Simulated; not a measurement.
# The stack of blue phosphorene under 2H-WSSe, shifted by two thirds of the diagonal under a gate, part 2 of 3

Aim: charge, voltage and capacitance of the stack of blue phosphorene under 2H-WSSe, shifted by two thirds of the diagonal in a field-effect set-up.

Plane-wave DFT, PBEsol-D3(BJ), built-in PAW.

So far. Step 2 (Relaxing the slab): The lattice constant a goes from 3.265 to 3.196 Å.

**3. Gated layer, added electrons 0, start network**

The slab is cut off from its images along the normal. A charged sheet stands for each gate, the layer takes the opposite charge, and a barrier ahead of the sheet keeps electrons from leaking to it. The uncharged case sets the zero; a dense mesh is needed because few carriers fill a small part of the zone.

The cell differs from the one that the last finished run ended in (c 46.995 → 45.507 Å).

Contents of input.yaml:

```yaml
crystal:
  lattice:
    - [3.1963523396, 0.0, 0.0]
    - [-1.5981761698, 2.7681223256, 0.0]
    - [0.0, 0.0, 45.5065712504]
  atoms:
    - { symbol: P, position: [0.6666666667, 0.3333333333, 0.4175221178] }
    - { symbol: P, position: [0.3333333333, 0.6666666667, 0.4450128327] }
    - { symbol: Se, position: [0.0, 0.0, 0.5112734596] }
    - { symbol: W, position: [0.6666666667, 0.3333333333, 0.5487440062] }
    - { symbol: S, position: [0.0, 0.0, 0.5824778822] }
  periodic: [true, true, false]
  symmetry: { detect: true }
kpoints:
  mp_grid: { grid: [90, 90, 1] }
  band_path:
    path: [[0, 0, 0], [0.5, 0, 0], [0.33333333, 0.33333333, 0], [0, 0, 0]]
    npoints: 16
hamiltonian:
  xc: pbesol
  dispersion: d3bj
scf:
  occupations: { method: fermi_dirac, width: 0.02585 }
  convergence: { dr2_threshold: 1.0e-10 }
output:
  forces: true
  eigenvalues: true
  dos: { projected: true, e_range: [-3, 3], de: 0.01 }
  write_potential: true
  write_density: true
  volumetric_format: npy
  elf: true
external_charges:
  - { charge: 0, barrier: 10, axis: 3, height: 29.507, sigma: 0.25 }
```

Command:

```
$ dft run input.yaml --threads 4 --pin off --max-ram 12288MiB --backend cpu --events-out ev --progress --plain --runs-dir out
```

Numbers of over 12 decimals in the logs are rounded to 6 here.

Log:

```text
[...]
Crystal: 5 atoms, lattice volume = 402.637 Å³
Basis set: ecut = 420 eV, 7977 PW (Γ), exchange–correlation on 48×48×640 points (8 copies of the dense FFT grid, shifted against one another)
Bands: 28, of which v1, the nominal top of the filled ones, is band 23 counted from 1 (22 counted from 0)
Symmetry: 6 space group operations
[...]
k-points: 721 of 8100 (time reversal used)
[...]
SCF iter   1: F=—  HF=-18049.237209 eV  |F-HF|=—  |Δ(HF+E_count)|=         —  Δρ=2.99e-3  dr2=8.88e-2  ethr=1.77e-3  ⟨swp⟩=16.3  Hψ=171236  notcnv=0
[...]
SCF iter  14: F=-18049.231564 eV  HF=-18049.231564 eV  |F-HF|=3.20e-10  |Δ(HF+E_count)|=  9.09e-10  Δρ=3.67e-8  dr2=8.84e-12  ethr=1.00e-12  ⟨swp⟩=20.3  Hψ=167674  notcnv=0
SCF 1 converged in 14 iterations: F = -18049.231564 eV  dr2 = 8.84e-12
[...]
NSCF: frozen V_eff on 49 k-points
[...]
SCF converged after 14 iterations
Free energy (F): -18049.231564 eV
[...]
Internal energy: -18049.231564 eV  (E = F + TS)
E sigma→0 (E₀):  -18049.231564 eV
Fermi energy:    -4.986173 eV
[...]
--- Forces (eV/Å), atoms and charges each counted from 1 ---
  atom   1  P      0.00000000    -0.00000000    -0.00065134
  atom   2  P      0.00000000     0.00000000     0.00020322
  atom   3  Se     0.00000000     0.00000000     0.00005770
  atom   4  W      0.00000000    -0.00000000    -0.00350394
  atom   5  S      0.00000000     0.00000000    -0.01476288
  external charge   1     0.00000000     0.00000000     0.01865706
  max |Σ_I F_I| component, the external charges' with the atoms': 1.84e-7 eV/Å
--- Band table (eV; the first three rows and the last of 721) ---
  k-point 0: bands = [... 19 lower, -6.4252, -6.3194, -6.3194, -5.4159, -2.4502, -2.4502, -2.3442, -2.3442, ... 1 higher]
  k-point 1: bands = [... 19 lower, -6.4180, -6.3393, -6.3250, -5.4168, -2.4538, -2.4460, -2.3481, -2.3403, ... 1 higher]
  k-point 2: bands = [... 19 lower, -6.4157, -6.3813, -6.3416, -5.4198, -2.4650, -2.4338, -2.3612, -2.3292, ... 1 higher]
  k-point 720: bands = [... 19 lower, -8.3394, -8.2392, -7.9599, -5.4780, -4.5279, -3.6268, -2.5211, -1.5424, ... 1 higher]
```

It took 5.3 min on 4 threads of Arm Neoverse V2, shared host; peak memory 5.2 GiB.

This step gave:

| Item | Value |
| --- | --- |
| gap along the path | 0.8632 eV |
| smallest direct gap along the path | 0.9501 eV |
| gap, the smaller of path and mesh | 0.8603 eV |
| potential beyond the upper barrier and gate, less the barrier, from the Fermi level | 5.254 eV |

Running mean over a fixed 2.7 Å (it still follows the layers) of the planar mean; beyond a gate it holds the 10 eV model barrier. The electron's electrostatic potential energy less the Fermi level by z:

z (Å), electron's electrostatic potential energy less the Fermi level (eV) and a bar from the least value:
```
        4        4.7 #################
        6        4.7 #################
        8        4.7 #################
       10        4.7 #################
       12        4.7 #################
       14        4.7 #################
       16        4.7 #################
       18       -2.1 #########
       20       -9.6 
       22       -1.0 ##########
       24       -9.5 
       26       -9.5 
       28        2.7 ###############
       30       12.1 ##########################
       32       15.3 ##############################
       34       15.3 ##############################
       36       15.3 ##############################
       38       15.3 ##############################
       40       15.3 ##############################
```

The density of states has structure finer than the step of the table below, so its rows give means over 0.1 eV, whole bins alone (the curve runs from -3 to 2.43 eV). Peaks (eV: height): -2.98: 5.49, -2.43: 7.10, -2.19: 10.0, -1.18: 8.41, 1.78: 8.09, 2.14: 4.81, 2.32: 7.22.

Density of states against energy, zero at the Fermi level of the run, which the smearing sets inside the gap; means over each step:

| energy (eV) | density of states (states/eV a cell) |
| --- | --- |
| -2.9 | 2.94 |
| -2.8 | 2.72 |
| -2.7 | 2.83 |
| -2.6 | 3.01 |
| -2.5 | 4.08 |
| -2.4 | 5.66 |
| -2.3 | 4.26 |
| -2.2 | 5.92 |
| -2.1 | 3.69 |
| -2.0 | 2.65 |
| -1.9 | 2.27 |
| -1.8 | 1.96 |
| -1.7 | 1.89 |
| -1.6 | 1.86 |
| -1.5 | 2.24 |
| -1.4 | 2.95 |
| -1.3 | 4.03 |
| -1.2 | 6.80 |
| -1.1 | 3.75 |
| -1.0 | 2.17 |
| -0.9 | 1.75 |
| -0.8 | 1.36 |
| -0.7 | 1.11 |
| -0.6 | 0.984 |
| -0.5 | 0.862 |
| -0.4 | 0.189 |
| -0.3 | 0 |
| -0.2 | 0 |
| -0.1 | 0 |
| 0.0 | 0 |
| 0.1 | 0 |
| 0.2 | 0 |
| 0.3 | 0 |
| 0.4 | 0.139 |
| 0.5 | 1.12 |
| 0.6 | 1.31 |
| 0.7 | 1.13 |
| 0.8 | 1.13 |
| 0.9 | 1.20 |
| 1.0 | 1.35 |
| 1.1 | 1.67 |
| 1.2 | 2.68 |
| 1.3 | 2.47 |
| 1.4 | 2.09 |
| 1.5 | 2.44 |
| 1.6 | 1.87 |
| 1.7 | 3.67 |
| 1.8 | 5.03 |
| 1.9 | 3.25 |
| 2.0 | 3.02 |
| 2.1 | 4.28 |
| 2.2 | 4.06 |
| 2.3 | 6.03 |

Projected DOS per atom over height of the atomic layer and energy from the Fermi level. Layers: P P Se W S from below.

Values in states/eV, 22 rows by 5 columns, each cell a mean:
```
0.44 0.44 0.63 2.76 0.80
0.41 0.43 0.55 1.73 0.34
0.55 0.56 0.64 1.68 0.36
0.41 0.39 0.21 0.76 0.12
0.64 0.62 0.22 0.63 0.12
0.63 0.62 0.06 0.20 0.03
0.46 0.46 0.02 0.07 0.01
0.48 0.48 0.02 0.05 0.01
0.04 0.04 0.00 0.01 0.00
0.00 0.00 0.00 0.00 0.00
0.00 0.00 0.00 0.00 0.00
0.02 0.02 0.05 0.19 0.05
0.04 0.05 0.15 0.69 0.12
0.06 0.06 0.28 1.08 0.23
0.50 0.56 0.88 1.83 1.10
0.48 0.52 0.48 0.99 0.55
0.41 0.43 0.30 0.42 0.29
0.42 0.44 0.44 0.58 0.33
0.70 0.65 1.22 1.18 0.65
0.73 0.66 1.35 0.86 1.26
0.49 0.42 0.84 0.44 0.72
0.54 0.45 0.68 0.70 0.85
```
Columns: height of the atomic layer (Å) from 19 to 26.5 (not evenly spaced); rows upwards: energy from the Fermi level (eV) from -2.98 to 2.42.

The electronic bands at the labelled points (eV, zero at the Fermi level of the run, which the smearing sets inside the gap):

| point | band 20 | band 21 | band 22 | band 23 | band 24 | band 25 | band 26 | band 27 |
| --- | --- | --- | --- | --- | --- | --- | --- | --- |
| Γ | -1.44 | -1.33 | -1.33 | -0.43 | 2.54 | 2.54 | 2.64 | 2.64 |
| halfway | -2.56 | -2.07 | -1.41 | -1.21 | 0.86 | 1.77 | 2.10 | 2.70 |
| M | -3.40 | -2.37 | -1.44 | -1.44 | 0.56 | 1.47 | 2.33 | 2.81 |
| halfway | -3.28 | -3.16 | -2.45 | -0.85 | 1.19 | 2.03 | 2.68 | 3.08 |
| K | -3.35 | -3.25 | -2.97 | -0.49 | 0.46 | 1.36 | 2.47 | 3.44 |
| halfway | -2.59 | -2.18 | -1.33 | -1.18 | 1.41 | 1.94 | 2.50 | 2.55 |
| Γ | -1.44 | -1.33 | -1.33 | -0.43 | 2.54 | 2.54 | 2.64 | 2.64 |

ELF in the ca plane at fractional y = 0.333, with atoms of P and W within 0.2 Å of it. It is the smooth field of the valence electrons, not physical close to the nuclei.

Values, 5 rows by 16 columns, each cell a mean:
```
0.88 0.65 0.60 0.22 0.09 0.39 0.37 0.54 0.37 0.30 0.06 0.00 0.00 0.00 0.00 0.00
0.96 0.17 0.40 0.07 0.02 0.15 0.41 0.43 0.34 0.09 0.01 0.00 0.00 0.00 0.00 0.00
0.87 0.63 0.60 0.23 0.09 0.37 0.37 0.54 0.37 0.28 0.05 0.00 0.00 0.00 0.00 0.00
0.29 0.47 0.63 0.56 0.26 0.68 0.52 0.29 0.62 0.68 0.28 0.02 0.00 0.00 0.00 0.00
0.26 0.45 0.64 0.57 0.27 0.68 0.52 0.28 0.62 0.69 0.29 0.02 0.00 0.00 0.00 0.00
```
Columns run along c (16.0 Å, from fractional 0.39 to 0.74 of the cell), rows up along a (3.2 Å). Atoms in or near the plane, at fractional coordinates: P at (0.42, 0.67), W at (0.55, 0.67).

Electrostatic potential energy in the ca plane at fractional y = 0.333, with atoms of P and W within 0.2 Å of it. With pseudopotentials it is smooth inside the atoms' cores, unlike the true potential.

Ten even steps from '0' (-64 eV) to '9' (10 eV), each cell a mean:
```
87654677788888877763346778888888999999999999
87400267888888887630004788888888999999999999
86200057888888887620003688888888999999999999
87410267888888887630014788888888999999999999
88755677788888777764346778888888999999999999
88877776778887766777777777888888999999999999
88887766678887666777777767788888999999999999
88777777778888766777677777888888999999999999
```
Columns run along c (16.0 Å, from fractional 0.39 to 0.74 of the cell; values clipped at the 3rd and 97th percentile), rows up along a (3.2 Å). Atoms in or near the plane, at fractional coordinates: P at (0.42, 0.67), W at (0.55, 0.67).

Valence density in the ca plane at fractional y = 0.333, with atoms of P and W within 0.2 Å of it. It is the smooth field of the valence electrons, not physical close to the nuclei.

Ten steps, logarithmic in the rise over the least value, from '0' (0.0 e/Å³) to '9' (5.1 e/Å³), each cell a mean:
```
23455554321112344457875443210000000000000000
24554554211011233579997432100000000000000000
35542553211001223589998532100000000000000000
24555554221011233479997432110000000000000000
13455554321112344456765443210000000000000000
11234444432123455444444554321000000000000000
01223444432223455443344555321000000000000000
12334444432123455444444554321000000000000000
```
Columns run along c (16.0 Å, from fractional 0.39 to 0.74 of the cell), rows up along a (3.2 Å). Atoms in or near the plane, at fractional coordinates: P at (0.42, 0.67), W at (0.55, 0.67).

The gap, the smaller of path and mesh, is 0.860 eV.

**4. Gated layer, added electrons -1×10¹³ per cm², start atoms**

input.yaml, the sections that differ from step 3:

```yaml
total_charge: 0.008848
kpoints:
  mp_grid: { grid: [90, 90, 1] }
output:
  forces: true
  eigenvalues: true
  write_potential: true
  write_density: true
  volumetric_format: npy
external_charges:
  - { charge: 0, barrier: 10, axis: 3, height: 29.507, sigma: 0.25 }
  - { charge: -0.008848, axis: 3, height: 31.007, sigma: 0.42 }
# crystal, hamiltonian, scf: as in step 3
```

Log:

```text
[...]
Crystal: 5 atoms, lattice volume = 402.637 Å³
Basis set: ecut = 420 eV, 7977 PW (Γ), exchange–correlation on 48×48×640 points (8 copies of the dense FFT grid, shifted against one another)
Bands: 28, of which v1, the nominal top of the filled ones, is band 23 counted from 1 (22 counted from 0)
Symmetry: 6 space group operations
[...]
k-points: 721 of 8100 (time reversal used)
[...]
SCF iter   1: F=—  HF=-18049.702305 eV  |F-HF|=—  |Δ(HF+E_count)|=         —  Δρ=1.87e-2  dr2=2.11e0  ethr=3.10e-3  ⟨swp⟩=16.7  Hψ=173101  notcnv=0
[...]
SCF iter  14: F=-18049.179069 eV  HF=-18049.179069 eV  |F-HF|=3.89e-10  |Δ(HF+E_count)|=  9.82e-10  Δρ=4.40e-8  dr2=1.34e-11  ethr=1.00e-12  ⟨swp⟩=23.9  Hψ=183242  notcnv=0
SCF 1 converged in 14 iterations: F = -18049.179069 eV  dr2 = 1.34e-11
[...]
SCF converged after 14 iterations
Free energy (F): -18049.179069 eV
[...]
Internal energy: -18049.178418 eV  (E = F + TS)
E sigma→0 (E₀):  -18049.178744 eV
Entropy (-TS):   -0.000652 eV (-0.130 meV/atom)
Fermi energy:    -5.704149 eV
[...]
--- Forces (eV/Å), atoms and charges each counted from 1 ---
  atom   1  P      0.00000000    -0.00000000     0.00239302
  atom   2  P      0.00000000     0.00000000     0.00144225
  atom   3  Se     0.00000000     0.00000000     0.00768704
  atom   4  W      0.00000000    -0.00000000    -0.00739654
  atom   5  S      0.00000000     0.00000000    -0.02064797
  external charge   1     0.00000000     0.00000000     0.01732331
  external charge   2     0.00000000     0.00000000    -0.00080087
  max |Σ_I F_I| component, the external charges' with the atoms': 2.32e-7 eV/Å
--- Band table (eV; the first three rows and the last of 721) ---
  k-point 0: bands = [... 19 lower, -6.7307, -6.6454, -6.6454, -5.7202, -2.7585, -2.7585, -2.6605, -2.6605, ... 1 higher]
  k-point 1: bands = [... 19 lower, -6.7239, -6.6649, -6.6510, -5.7211, -2.7622, -2.7540, -2.6641, -2.6565, ... 1 higher]
  k-point 2: bands = [... 19 lower, -6.7362, -6.6922, -6.6676, -5.7242, -2.7737, -2.7411, -2.6765, -2.6453, ... 1 higher]
  k-point 720: bands = [... 19 lower, -8.6640, -8.5641, -8.2579, -5.7858, -4.8525, -3.9368, -2.8254, -1.8480, ... 1 higher]
```

Elapsed: 5.4 min, on 4 threads; peak memory 5.2 GiB; 21 min of CPU time.

This step gave:

```yaml
energy_at_zero_smearing: -18049.1787 eV
potential_beyond_the_upper_barrier_and_gate_less_the_barrier_from_the_fermi_level: 6.301 eV
```

Against the uncharged case this takes -1.05 V.

**5. Gated layer, added electrons -2×10¹³ per cm², start atoms**

Changes to input.yaml since step 4:

```diff
@@ -13,3 +13,3 @@
   symmetry: { detect: true }
-total_charge: 0.008848
+total_charge: 0.017696
 kpoints:
@@ -30,2 +30,2 @@
   - { charge: 0, barrier: 10, axis: 3, height: 29.507, sigma: 0.25 }
-  - { charge: -0.008848, axis: 3, height: 31.007, sigma: 0.42 }
+  - { charge: -0.017696, axis: 3, height: 31.007, sigma: 0.42 }
```

Log:

```text
[...]
Crystal: 5 atoms, lattice volume = 402.637 Å³
Basis set: ecut = 420 eV, 7977 PW (Γ), exchange–correlation on 48×48×640 points (8 copies of the dense FFT grid, shifted against one another)
Bands: 28, of which v1, the nominal top of the filled ones, is band 23 counted from 1 (22 counted from 0)
Symmetry: 6 space group operations
[...]
k-points: 721 of 8100 (time reversal used)
[...]
--- Band table (eV; the first three rows and the last of 721) ---
  k-point 0: bands = [... 19 lower, -7.0377, -6.9717, -6.9717, -6.0258, -3.0704, -3.0704, -2.9763, -2.9763, ... 1 higher]
  k-point 1: bands = [... 19 lower, -7.0316, -6.9904, -6.9772, -6.0268, -3.0742, -3.0656, -2.9798, -2.9723, ... 1 higher]
  k-point 2: bands = [... 19 lower, -7.0599, -7.0015, -6.9939, -6.0299, -3.0859, -3.0519, -2.9914, -2.9612, ... 1 higher]
  k-point 720: bands = [... 19 lower, -8.9889, -8.8891, -8.5577, -6.0958, -5.1775, -4.2489, -3.1317, -2.1556, ... 1 higher]
[key lines of the parts left out:]
SCF converged after 14 iterations
Free energy (F): -18049.120967 eV
Fermi energy:    -6.034946 eV
```

The job ended after 5.6 min (4 threads; peak memory 5.2 GiB).

Against the uncharged case this takes -1.71 V.

**6. Gated layer, added electrons -4×10¹³ per cm², start atoms**

Changes to input.yaml since step 5:

```diff
@@ -13,3 +13,3 @@
   symmetry: { detect: true }
-total_charge: 0.017696
+total_charge: 0.035392
 kpoints:
@@ -30,2 +30,2 @@
   - { charge: 0, barrier: 10, axis: 3, height: 29.507, sigma: 0.25 }
-  - { charge: -0.017696, axis: 3, height: 31.007, sigma: 0.42 }
+  - { charge: -0.035392, axis: 3, height: 31.007, sigma: 0.42 }
```

Log:

```text
[...]
Crystal: 5 atoms, lattice volume = 402.637 Å³
Basis set: ecut = 420 eV, 7977 PW (Γ), exchange–correlation on 48×48×640 points (8 copies of the dense FFT grid, shifted against one another)
Bands: 28, of which v1, the nominal top of the filled ones, is band 23 counted from 1 (22 counted from 0)
Symmetry: 6 space group operations
[...]
k-points: 721 of 8100 (time reversal used)
[...]
--- Band table (eV; the first three rows and the last of 721) ---
  k-point 0: bands = [... 19 lower, -7.6560, -7.6247, -7.6247, -6.6414, -3.7036, -3.7036, -3.6072, -3.6072, ... 1 higher]
  k-point 1: bands = [... 19 lower, -7.6563, -7.6370, -7.6303, -6.6424, -3.7074, -3.6984, -3.6104, -3.6033, ... 1 higher]
  k-point 2: bands = [... 19 lower, -7.7110, -7.6469, -7.6218, -6.6456, -3.7198, -3.6833, -3.6211, -3.5922, ... 1 higher]
  k-point 720: bands = [... 19 lower, -9.6397, -9.5398, -9.1624, -6.7216, -5.8284, -4.8792, -3.7498, -2.7766, ... 1 higher]
[key lines of the parts left out:]
SCF converged after 14 iterations
Free energy (F): -18048.988507 eV
Fermi energy:    -6.684912 eV
```

It took 6 min on 4 threads; peak memory 5.2 GiB; 24 min of CPU time.

Against the uncharged case this takes -3.01 V.

**7. Gated layer, added electrons -7×10¹³ per cm², start atoms**

Changes to input.yaml since step 6:

```diff
@@ -13,3 +13,3 @@
   symmetry: { detect: true }
-total_charge: 0.035392
+total_charge: 0.061935
 kpoints:
@@ -30,2 +30,2 @@
   - { charge: 0, barrier: 10, axis: 3, height: 29.507, sigma: 0.25 }
-  - { charge: -0.035392, axis: 3, height: 31.007, sigma: 0.42 }
+  - { charge: -0.061935, axis: 3, height: 31.007, sigma: 0.42 }
```

Log:

```text
[...]
Crystal: 5 atoms, lattice volume = 402.637 Å³
Basis set: ecut = 420 eV, 7977 PW (Γ), exchange–correlation on 48×48×640 points (8 copies of the dense FFT grid, shifted against one another)
Bands: 28, of which v1, the nominal top of the filled ones, is band 23 counted from 1 (22 counted from 0)
Symmetry: 6 space group operations
[...]
k-points: 721 of 8100 (time reversal used)
[...]
--- Band table (eV; the first three rows and the last of 721) ---
  k-point 0: bands = [... 19 lower, -8.6061, -8.6061, -8.5933, -7.5743, -4.6696, -4.6696, -4.5565, -4.5565, ... 1 higher]
  k-point 1: bands = [... 19 lower, -8.6292, -8.6116, -8.5828, -7.5754, -4.6735, -4.6641, -4.5597, -4.5526, ... 1 higher]
  k-point 2: bands = [... 19 lower, -8.6912, -8.6282, -8.5605, -7.5788, -4.6863, -4.6478, -4.5697, -4.5414, ... 1 higher]
  k-point 720: bands = [... 19 lower, -10.6189, -10.5180, -10.0814, -7.6738, -6.8075, -5.8381, -4.6894, -3.7215, ... 1 higher]
[key lines of the parts left out:]
SCF converged after 13 iterations
Free energy (F): -18048.749293 eV
Fermi energy:    -7.662271 eV
```

Run time: 5.5 min. Hardware: 4 threads; peak memory 5.2 GiB; 22 min of CPU time.

Against the uncharged case this takes -4.98 V.

**8. Gated layer, added electrons -11×10¹³ per cm², start atoms**

Changes to input.yaml since step 7:

```diff
@@ -13,3 +13,3 @@
   symmetry: { detect: true }
-total_charge: 0.061935
+total_charge: 0.097327
 kpoints:
@@ -30,2 +30,2 @@
   - { charge: 0, barrier: 10, axis: 3, height: 29.507, sigma: 0.25 }
-  - { charge: -0.061935, axis: 3, height: 31.007, sigma: 0.42 }
+  - { charge: -0.097327, axis: 3, height: 31.007, sigma: 0.42 }
```

Log:

```text
[...]
Crystal: 5 atoms, lattice volume = 402.637 Å³
Basis set: ecut = 420 eV, 7977 PW (Γ), exchange–correlation on 48×48×640 points (8 copies of the dense FFT grid, shifted against one another)
Bands: 28, of which v1, the nominal top of the filled ones, is band 23 counted from 1 (22 counted from 0)
Symmetry: 6 space group operations
[...]
k-points: 721 of 8100 (time reversal used)
[...]
--- Band table (eV; the first three rows and the last of 721) ---
  k-point 0: bands = [... 19 lower, -9.9184, -9.9184, -9.8590, -8.8346, -5.9743, -5.9743, -5.8370, -5.8370, ... 1 higher]
  k-point 1: bands = [... 19 lower, -9.9405, -9.9240, -9.8500, -8.8357, -5.9781, -5.9685, -5.8401, -5.8329, ... 1 higher]
  k-point 2: bands = [... 19 lower, -10.0030, -9.9406, -9.8281, -8.8393, -5.9910, -5.9517, -5.8501, -5.8210, ... 1 higher]
  k-point 720: bands = [... 19 lower, -11.9299, -11.8268, -11.3264, -8.9657, -8.1182, -7.1385, -5.9621, -5.0030, ... 1 higher]
[key lines of the parts left out:]
SCF converged after 13 iterations
Free energy (F): -18048.354313 eV
Fermi energy:    -8.981518 eV
```

Run time: 5.8 min. Hardware: 4 threads; peak memory 5.2 GiB; 23 min of CPU time.

Running mean over a fixed 2.7 Å (it still follows the layers) of the planar mean; beyond a gate it holds the 10 eV model barrier. Electron's electrostatic potential energy less the Fermi level against z:

| z (Å) | electron's electrostatic potential energy less the Fermi level (eV) |
| --- | --- |
| 4 | 5.10 |
| 5 | 5.10 |
| 6 | 5.10 |
| 7 | 5.10 |
| 8 | 5.10 |
| 9 | 5.10 |
| 10 | 5.10 |
| 11 | 5.10 |
| 12 | 5.10 |
| 13 | 5.10 |
| 14 | 5.10 |
| 15 | 5.09 |
| 16 | 5.04 |
| 17 | 4.07 |
| 18 | -1.69 |
| 19 | -7.84 |
| 20 | -9.23 |
| 21 | -3.62 |
| 22 | -0.556 |
| 23 | -2.81 |
| 24 | -9.03 |
| 25 | -10.4 |
| 26 | -8.95 |
| 27 | -1.40 |
| 28 | 4.70 |
| 29 | 11.9 |
| 30 | 17.6 |
| 31 | 22.0 |
| 32 | 22.8 |
| 33 | 22.9 |
| 34 | 22.9 |
| 35 | 22.9 |
| 36 | 22.9 |
| 37 | 22.9 |
| 38 | 22.9 |
| 39 | 22.9 |
| 40 | 22.9 |
| 41 | 22.9 |

Against the uncharged case this takes -7.61 V.

(Part 2 of 3 ends here.)

[Logs are printed without paths, hosts, clocks, repeated set-up lines and the standing remarks that a program may print on its own settings, such as how far it seeks lower states.]

[Hosts, paths, dates, database ids (printed as entryN), source tags and the programs' standing remarks are cut or masked in the printed files.]

[Maps of the electrostatic potential energy from the program leave out the sawtooth potential of an applied field or a dipole correction, so their vacuum need not be flat; planar profiles and work functions include it.]

[The density of states shown here was stored with 400 of the rows of the run's finer table, so its peaks can read low, often by over a quarter, or be missed, and its means over a window can be off by a tenth or more.]
